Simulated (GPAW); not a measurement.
# Sn chain with a Mg atom bridging one bond: current against bias, fitted and tested on a withheld row

System: Sn chain with a Mg atom bridging one bond, 10 Sn and 1 Mg in the cell. Cell as run: a = 9.000, b = 9.000, c = 27.700 Å, angles 90.0, 90.0, 90.0°, 11 atoms. From the study “A Sn chain with a Mg atom bridging one bond: transmission at several levels”.

Method: GPAW LCAO, PAW setups; Landauer transmission from Green's functions with principal layers (ASE), zero bias; GPAW LCAO, PAW setups; Landauer transmission from Green's functions with principal layers (ASE), zero bias (GPAW 26.7.0). Settings shared by all rows: DZP basis, PBE, grid spacing 0.2 Å, smearing width 0.1 eV, energies (-2, 2, 0.05) eV, broadening 0.0001 eV, 1×1×3 SCF mesh, 14 k-points along the leads, period 8.25 Å, temperature 200 K. The geometry was built from estimated bond lengths and not relaxed, so the numbers describe this model structure. Spin-orbit coupling is left out, which matters for the heavy atoms here. The currents use the zero-bias T(E) throughout, which holds only while the bias is small against the distance to the nearest feature.

Current through one cell, from the zero-bias transmission. not self-consistent under bias; the bias window is split evenly.

Results; the value marked ? is withheld:

| bias (V) | current (μA) |
| --- | --- |
| 0.1 | 22.0 |
| 0.2 | 43.9 |
| 0.5 | 108.8 |
| 1 | 209.1 |
| 1.5 | ? |
| 2 | 361.8 |

Q: Choose a law, fit it, and give the withheld current (bias = 1.5 V).

**Law.** With a transmission fixed at zero bias and a window split evenly, the current is odd in the bias: the first term is the conductance and the next ones follow the change of the transmission across the window. In symbols, I = c1 V + c3 V³ + c5 V⁵, with current in μA.

**Fit.** Least squares on 5 rows gives c1 = 220.403, c3 = -11.768 and c5 = 0.47318.

| bias (V) | computed | fit | computed − fit |
| --- | --- | --- | --- |
| 0.1 | 22.0 | 22.03 | -0.03 |
| 0.2 | 43.9 | 43.99 | -0.09 |
| 0.5 | 108.8 | 108.75 | 0.05 |
| 1 | 209.1 | 209.11 | -0.01 |
| 2 | 361.8 | 361.80 | 0.00 |

In this fit the linear term is a conductance of 2.84 G₀ (G₀ = 77.48 μS).

**Prediction.** At bias = 1.5 V the law predicts 294.48 μA. The computed value is 296.7 μA, 2.22 above the prediction (0.8 % of it). The row lies between fitted rows, so this is an interpolation. The miss is 46 times the rms residual of the fit, 0.05.

Run time: 36 s on 1 thread of Arm Neoverse V2, shared host (GPAW, transmission, PBE, LCAO, MgSn10, 11 atoms, k-mesh 1×1×3, basis dzp, transverse mesh 1×1).

[Hosts, paths, dates, database ids (printed as entryN), source tags and the programs' standing remarks are cut or masked in the printed files.]
